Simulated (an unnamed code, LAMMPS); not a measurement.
# Aqueous Ca2+ and triflate, 1.2 mol of salt per kg of water at 300 K (152 atoms): cheaper and dearer calculations compared, part 2 of 3

Aim: see how far forces, energy, pressure and gap of aqueous Ca2+ and triflate, 1.2 mol of salt per kg of water at 300 K (152 atoms) move when the settings change, and what each change costs. A setting counts as converged where the r.m.s. difference of forces stays under 1 % of the r.m.s. force.

unnamed code; Kohn-Sham DFT, PBE+D4, PAW (set soft_2), plane waves.

The cell: 51 O, 2 S, 2 C, 6 F, 90 H and 1 Ca. The network of contacts between molecules at the start is that of the classical potential that made the cell. The density was typed from a rule of thumb and may lie off the real one at this temperature. Only the Γ point is sampled, in a cell whose shortest periodic width is 12 Å.

So far. Step 4 (Cutoff 250 eV): Forces differ from the reference by 188 meV/Å r.m.s., 28 % of their size, far over a tolerance of 1 %; the energy by +832 meV/atom, the pressure by -0.89 GPa and the gap by -0.14 eV. The setting is coarser than the default on purpose.

### Step 5. Accuracy high

The program's preset is set to high. The cutoff stays at 420 eV, so this doesn't test the plane-wave basis.

input.yaml

```yaml
crystal:
  lattice:
    - [11.62932, 0.0, 0.0]
    - [0.0, 11.62932, 0.0]
    - [0.0, 0.0, 11.62932]
  atoms:
    [... the 152 atom lines of step 3 ...]
kpoints:
  mp_grid: { grid: [1, 1, 1] }
hamiltonian:
  xc: pbe
  dispersion: d4
scf:
  occupations: { method: fixed }
output:
  forces: true
  stress: true
  populations: true
  dos:
    method: { smearing: { sigma: 0.08 } }
    de: 0.1
    projected: { site_lists: { C: [C], Ca: [Ca], F: [F], H: [H], O: [O] } }
  eigenvalues: true
accuracy: high
```

The run is started by

```
> dft run input.yaml --threads 4 --pin off --max-ram 15872MiB --backend cpu --events-out ev --progress --plain --runs-dir out
```

Numbers of over 12 decimals in the logs are rounded to 6 here.

What it wrote:

```text
[...]
Crystal: 152 atoms, lattice volume = 1572.762 Å³
Basis set: ecut = 420 eV, 30839 PW (Γ), exchange–correlation on 180×180×180 points (8 copies of the dense FFT grid, shifted against one another)
Bands: 386, of which v1, the nominal top of the filled ones, is band 234 counted from 1 (233 counted from 0)
Symmetry: 1 space group operations
[...]
k-points: 1
[...]
SCF iter   1: F=—  HF=-39359.639051 eV  |F-HF|=—  |Δ(HF+E_count)|=         —  Δρ=4.61e-3  dr2=7.91e-1  ethr=1.77e-3  ⟨swp⟩=4.0  Hψ=1458  notcnv=0  defer=150
[...]
SCF iter  11: F=—  HF=-39359.248436 eV  |F-HF|=—  |Δ(HF+E_count)|=   6.10e-9  Δρ=6.05e-7  dr2=5.07e-9  ethr=1.35e-11  ⟨swp⟩=2.0  Hψ=466  notcnv=0
SCF iter  12: F=-39359.248436 eV  HF=-39359.248436 eV  |F-HF|=1.89e-10  |Δ(HF+E_count)|=   1.80e-9  Δρ=2.56e-7  dr2=9.24e-10  ethr=1.00e-12  ⟨swp⟩=5.0  Hψ=1072  notcnv=0
SCF 1 converged in 12 iterations: F = -39359.248436 eV  dr2 = 9.24e-10
[...]
SCF converged after 12 iterations
Free energy (F): -39359.248436 eV
[...]
Internal energy: -39359.248436 eV  (E = F + TS)
E sigma→0 (E₀):  -39359.248436 eV
Fermi energy:    -0.589662 eV
[...]
Σ components = -39359.248436   (vs F -39359.248436, Δ=0.00e0)
--- Forces (eV/Å), atoms counted from 1 ---
  atom   1  O      0.24368945    -1.32298641    -0.10554883
  atom   2  S     -0.74546072     0.88221233    -1.41747535
  atom   3  O     -0.24522963    -0.31729640    -0.04425595
  atom   4  O      0.18208402    -0.25265553     1.09936735
[...]
atom 152  Ca     0.60049513    -0.50872814     0.56428550
  max |Σ_I F_I| component: 1.17e-5 eV/Å
--- Stress (GPa, compression-positive) ---
       -1.900643       0.071093       0.457484
        0.071093      -0.439583      -0.127769
        0.457484      -0.127769      -2.332931
  P = ⅓ Tr σ = -1.5577 GPa (-15.577 kbar)
--- Band table (eV) ---
[...]
--- Löwdin populations: 152 sites ---
  site symbol       q [e]
     0      O      6.7049
     1      S      3.7210
     2      O      6.6767
[...]
151     Ca      8.2657
  spilling = 0.011840 (of n_electrons = 468.000000)
```

Wall time 31 s (4 threads of Arm Neoverse V1, shared host); peak memory 2.1 GiB; 2 min of CPU time.

Forces differ from the reference by 0.02 meV/Å r.m.s., 0.0031 % of their size, well within a tolerance of 1 %.

### Step 6. Functional BLYP+D4

BLYP pairs Becke exchange with LYP correlation, a common choice for molecules and liquids; it tends to underbind solids. Besides, the parameters of the dispersion term change with the functional.

This step: Kohn-Sham DFT, BLYP+D4, PAW (set soft_2), plane waves (unnamed code).

Changes to input.yaml since step 5:

```diff
@@ -10,3 +10,3 @@
 hamiltonian:
-  xc: pbe
+  xc: blyp
   dispersion: d4
@@ -23,2 +23 @@
   eigenvalues: true
-accuracy: high
```

What it wrote:

```text
[...]
Crystal: 152 atoms, lattice volume = 1572.762 Å³
Basis set: ecut = 420 eV, 30839 PW (Γ), exchange–correlation on 160×160×160 points (8 copies of the dense FFT grid, shifted against one another)
Bands: 386, of which v1, the nominal top of the filled ones, is band 234 counted from 1 (233 counted from 0)
Symmetry: 1 space group operations
[...]
k-points: 1
[...]
SCF iter   1: F=—  HF=-41076.396635 eV  |F-HF|=—  |Δ(HF+E_count)|=         —  Δρ=2.95e-1  dr2=1.14e3  ethr=1.77e-3  ⟨swp⟩=31.0  Hψ=4369  notcnv=0  defer=152
[...]
SCF iter  18: F=—  HF=-39486.301491 eV  |F-HF|=—  |Δ(HF+E_count)|=   9.38e-8  Δρ=5.14e-6  dr2=3.90e-7  ethr=9.16e-10  ⟨swp⟩=4.0  Hψ=501  notcnv=0  defer=150
SCF iter  19: F=-39486.301491 eV  HF=-39486.301491 eV  |F-HF|=5.31e-8  |Δ(HF+E_count)|=   6.88e-8  Δρ=2.75e-6  dr2=9.67e-8  ethr=2.14e-11  ⟨swp⟩=23.0  Hψ=4451  notcnv=0
SCF 1 converged in 19 iterations: F = -39486.301491 eV  dr2 = 9.67e-8
[...]
SCF converged after 19 iterations
Free energy (F): -39486.301491 eV
[...]
Internal energy: -39486.301491 eV  (E = F + TS)
E sigma→0 (E₀):  -39486.301491 eV
Fermi energy:    -0.443211 eV
[...]
Σ components = -39486.301491   (vs F -39486.301491, Δ=0.00e0)
--- Forces (eV/Å), atoms counted from 1 ---
  atom   1  O      0.28875723    -1.44228731    -0.18111231
  atom   2  S     -0.66640659     0.87659058    -1.44937055
  atom   3  O     -0.16747236    -0.26621917    -0.04527521
  atom   4  O      0.05791303    -0.13259634     1.01386852
[...]
atom 152  Ca     0.62533851    -0.54333868     0.58262453
  max |Σ_I F_I| component: 1.03e-4 eV/Å
--- Stress (GPa, compression-positive) ---
       -1.662872       0.047261       0.461713
        0.047261      -0.212511      -0.112800
        0.461713      -0.112800      -2.080690
  P = ⅓ Tr σ = -1.3187 GPa (-13.187 kbar)
--- Band table (eV) ---
[...]
--- Löwdin populations: 152 sites ---
  site symbol       q [e]
     0      O      6.7134
     1      S      3.6961
     2      O      6.6839
[...]
151     Ca      8.2659
  spilling = 0.011785 (of n_electrons = 468.000000)
```

Wall time 54 s (4 threads); peak memory 2 GiB.

Forces differ from the reference by 59 meV/Å r.m.s., 9.0 % of their size; the pressure by +0.24 GPa and the gap by -0.034 eV. It took 54 s and 19 cycles; the reference's time can't be set against it, since the two runs asked for unlike analyses.

### Step 7. Own harder PAW set (1050 eV)

Another set of potentials is tried, to see how much of the result hangs on them. Both sets freeze the same number of core electrons. Besides, the cutoff goes from 420 to 1050 eV.

This step: Kohn-Sham DFT, PBE+D4, PAW (dft set), plane waves (unnamed code).

Changes to input.yaml since step 6:

```diff
@@ -10,4 +10,5 @@
 hamiltonian:
-  xc: blyp
+  xc: pbe
   dispersion: d4
+  pseudopotentials: { kind: paw, source: dft }
 scf:
@@ -19,3 +20,3 @@
   dos:
-    method: { smearing: { sigma: 0.08 } }
+    method: { smearing: { sigma: 0.1 } }
     de: 0.1
```

What it wrote:

```text
[...]
Crystal: 152 atoms, lattice volume = 1572.762 Å³
Basis set: ecut = 1050 eV, 121481 PW (Γ), exchange–correlation on 288×288×288 points (8 copies of the dense FFT grid, shifted against one another)
Bands: 386, of which v1, the nominal top of the filled ones, is band 234 counted from 1 (233 counted from 0)
Symmetry: 1 space group operations
[...]
k-points: 1
[...]
SCF iter   1: F=—  HF=-39419.681098 eV  |F-HF|=—  |Δ(HF+E_count)|=         —  Δρ=1.19e-1  dr2=1.98e2  ethr=3.10e-3  ⟨swp⟩=7.0  Hψ=1537  notcnv=0  defer=148
[...]
SCF iter  11: F=—  HF=-39359.752820 eV  |F-HF|=—  |Δ(HF+E_count)|=   5.11e-9  Δρ=6.13e-6  dr2=4.77e-7  ethr=6.95e-10  ⟨swp⟩=2.0  Hψ=473  notcnv=0  defer=150
SCF iter  12: F=-39359.752820 eV  HF=-39359.752820 eV  |F-HF|=2.12e-9  |Δ(HF+E_count)|=   1.13e-7  Δρ=2.04e-6  dr2=5.81e-8  ethr=2.14e-11  ⟨swp⟩=23.0  Hψ=3960  notcnv=0
SCF 1 converged in 12 iterations: F = -39359.752820 eV  dr2 = 5.81e-8
[...]
SCF converged after 12 iterations
Free energy (F): -39359.752820 eV
[...]
Internal energy: -39359.752820 eV  (E = F + TS)
E sigma→0 (E₀):  -39359.752820 eV
Fermi energy:    -0.600093 eV
[...]
Σ components = -39359.752820   (vs F -39359.752820, Δ=0.00e0)
--- Forces (eV/Å), atoms counted from 1 ---
  atom   1  O      0.24410223    -1.32124301    -0.10547947
  atom   2  S     -0.75010872     0.88035873    -1.41338296
  atom   3  O     -0.24309448    -0.31663152    -0.04609346
  atom   4  O      0.18404208    -0.25561613     1.09862868
[...]
atom 152  Ca     0.59935717    -0.50823265     0.56479287
  max |Σ_I F_I| component: 1.04e-4 eV/Å
--- Stress (GPa, compression-positive) ---
       -1.956269       0.073458       0.460379
        0.073458      -0.485687      -0.130978
        0.460379      -0.130978      -2.387419
  P = ⅓ Tr σ = -1.6098 GPa (-16.098 kbar)
--- Band table (eV) ---
[...]
--- Löwdin populations: 152 sites ---
  site symbol       q [e]
     0      O      6.7132
     1      S      3.7067
     2      O      6.6842
[...]
151     Ca      8.2689
  spilling = 0.012008 (of n_electrons = 468.000000)
```

The job ended after 1.9 min (4 threads; peak memory 7.6 GiB).

Keys that differ from the reference: hamiltonian.pseudopotentials.kind = "paw" and hamiltonian.pseudopotentials.source = "dft".

Forces differ from the reference by 12 meV/Å r.m.s., 1.8 % of their size; the pressure by -0.052 GPa and the gap by +0.0099 eV. It took 1.9 min and 12 cycles; the reference's time can't be set against it, since the two runs asked for unlike analyses.

### Step 8. Another setting: magnetization.spin_polarized = true and starting moments = "other"

Changed here: magnetization.spin_polarized = true and starting moments = "other".

This step: Kohn-Sham DFT, PBE+D4, PAW (set soft_2), plane waves (unnamed code).

input.yaml

```yaml
crystal:
  lattice:
    - [11.62932, 0.0, 0.0]
    - [0.0, 11.62932, 0.0]
    - [0.0, 0.0, 11.62932]
  atoms:
    - { symbol: O, position: [0.16006, 0.875, 0.72928], spin: 2.0 }
    - { symbol: S, position: [0.12862, 0.97389, 0.7963], spin: -2.0 }
    - { symbol: O, position: [0.22968, 0.04134, 0.82731], spin: 4.0 }
    - { symbol: O, position: [0.04425, 0.04702, 0.73346], spin: -2.0 }
    - { symbol: C, position: [0.05709, 0.91651, 0.933], spin: 1.0 }
    - { symbol: F, position: [0.12556, 0.905, 0.02625], spin: 1.0 }
    - { symbol: F, position: [0.00432, 0.81464, 0.92179], spin: -2.0 }
    - { symbol: F, position: [0.97716, 0.98976, 0.97326], spin: 0.5 }
    - { symbol: O, position: [0.82284, 0.90325, 0.5265], spin: -2.0 }
    - { symbol: S, position: [0.78802, 0.78474, 0.52454], spin: -1.0 }
    - { symbol: O, position: [0.81558, 0.73606, 0.40801], spin: 2.0 }
    - { symbol: O, position: [0.84434, 0.71906, 0.61216], spin: 2.0 }
    - { symbol: C, position: [0.6228, 0.78064, 0.55309], spin: -4.0 }
    - { symbol: F, position: [0.56441, 0.68509, 0.51432], spin: 4.0 }
    - { symbol: F, position: [0.56725, 0.86537, 0.49994], spin: -4.0 }
    - { symbol: F, position: [0.60045, 0.78531, 0.67221], spin: -2.0 }
    - { symbol: O, position: [0.05901, 0.60435, 0.00872], spin: -1.0 }
    - { symbol: H, position: [0.10491, 0.58138, 0.93974], spin: 4.0 }
    - { symbol: H, position: [0.99098, 0.65065, 0.98376], spin: 4.0 }
    - { symbol: O, position: [0.85856, 0.3527, 0.59002], spin: 2.0 }
    - { symbol: H, position: [0.77416, 0.34107, 0.60166], spin: 4.0 }
    - { symbol: H, position: [0.9015, 0.31998, 0.65695], spin: 1.0 }
    - { symbol: O, position: [0.23011, 0.04863, 0.39219], spin: -4.0 }
    - { symbol: H, position: [0.28097, 0.9864, 0.42274], spin: -1.0 }
    - { symbol: H, position: [0.15557, 0.04837, 0.43507], spin: -0.5 }
    - { symbol: O, position: [0.46067, 0.48176, 0.62323], spin: -1.0 }
    - { symbol: H, position: [0.42461, 0.54546, 0.66835], spin: -0.5 }
    - { symbol: H, position: [0.47403, 0.50789, 0.5424], spin: -1.0 }
    - { symbol: O, position: [0.88613, 0.4439, 0.15422], spin: 2.0 }
    - { symbol: H, position: [0.87478, 0.42184, 0.07189], spin: 4.0 }
    - { symbol: H, position: [0.81145, 0.43707, 0.19629], spin: 2.0 }
    - { symbol: O, position: [0.43412, 0.95606, 0.77917], spin: 0.5 }
    [... 114 atom lines left out ...]
    - { symbol: H, position: [0.79908, 0.99872, 0.64049], spin: 1.0 }
    - { symbol: H, position: [0.89407, 0.0473, 0.73179], spin: 0.5 }
    - { symbol: O, position: [0.30098, 0.19576, 0.66354], spin: -0.5 }
    - { symbol: H, position: [0.28167, 0.12406, 0.7069], spin: 1.0 }
    - { symbol: H, position: [0.37308, 0.18338, 0.61834], spin: 0.5 }
    - { symbol: Ca, position: [0.06745, 0.54872, 0.21124], spin: 1.0 }
kpoints:
  mp_grid: { grid: [1, 1, 1] }
hamiltonian:
  xc: pbe
  dispersion: d4
scf:
  occupations: { method: fixed }
output:
  forces: true
  stress: true
  populations: intrinsic
  dos:
    method: { smearing: { sigma: 0.1 } }
    de: 0.1
    projected: { site_lists: { C: [C], Ca: [Ca], F: [F], H: [H], O: [O] } }
  eigenvalues: true
magnetization:
  spin_polarized: true
```

What it wrote:

```text
Error: inconsistent input (scf.occupations.method, magnetization): a σ = 0 step fill (method: fixed, or a smearing width below the step floor) with no hard lock on the total moment puts the same N_el/2 bands in each spin channel, which gives a total moment of zero, but the starting moments sum to +59.0000 μB; [...]
```

The job ended after 0.08 s (4 threads; peak memory 0.055 GiB).

The run ended with an error.

The program's message: “Error: inconsistent input (scf.occupations.method, magnetization): a σ = 0 step fill (method: fixed, or a smearing width below the step floor) with no hard lock on the total moment puts the same N_el/ …”

Runs without a result: magnetization.spin_polarized = true and starting moments = "other" (refused).

### Step 9. What each setting buys

Differences are against the plane-wave reference (Kohn-Sham DFT, PBE+D4, PAW (set soft_2), plane waves), whose r.m.s. force component is 0.661 eV/Å. Energies are set beside the reference only for runs with its functional, potentials and electron count. The program adds a Pulay correction for the finite basis to its stress, so pressure follows the cutoff otherwise than in a code without one. Times are for 4 threads of Arm Neoverse V1, shared host. The reference's time includes ELF and grids, which some other runs skip.

```
                         run  Δ force, r.m.s. (meV/Å)  share of r.m.s. force (%)  Δ energy (meV/atom)  Δ pressure (GPa)  Δ gap (eV)  cycles     time  host memory (GiB)
                   reference                        -                          -                    -                 -           -      10     30 s                2.0
               cutoff 250 eV                      188                       28.4                  832            -0.889      -0.140      11     18 s                1.1
               accuracy high                     0.02                     0.0031                    0            1.0e-4           0      12     31 s                2.1
          functional BLYP+D4                     59.5                       8.99                    -             0.239     -0.0344      19     54 s                2.0
own harder PAW set (1050 eV)                     12.1                       1.83                    -            -0.052      0.0099      12  1.9 min                7.6
```

[end of part 2 of 3]

[Logs are printed without paths, hosts, clocks, repeated set-up lines and the standing remarks that a program may print on its own settings, such as how far it seeks lower states.]

[Hosts, paths, dates, database ids (printed as entryN), source tags and the programs' standing remarks are cut or masked in the printed files.]
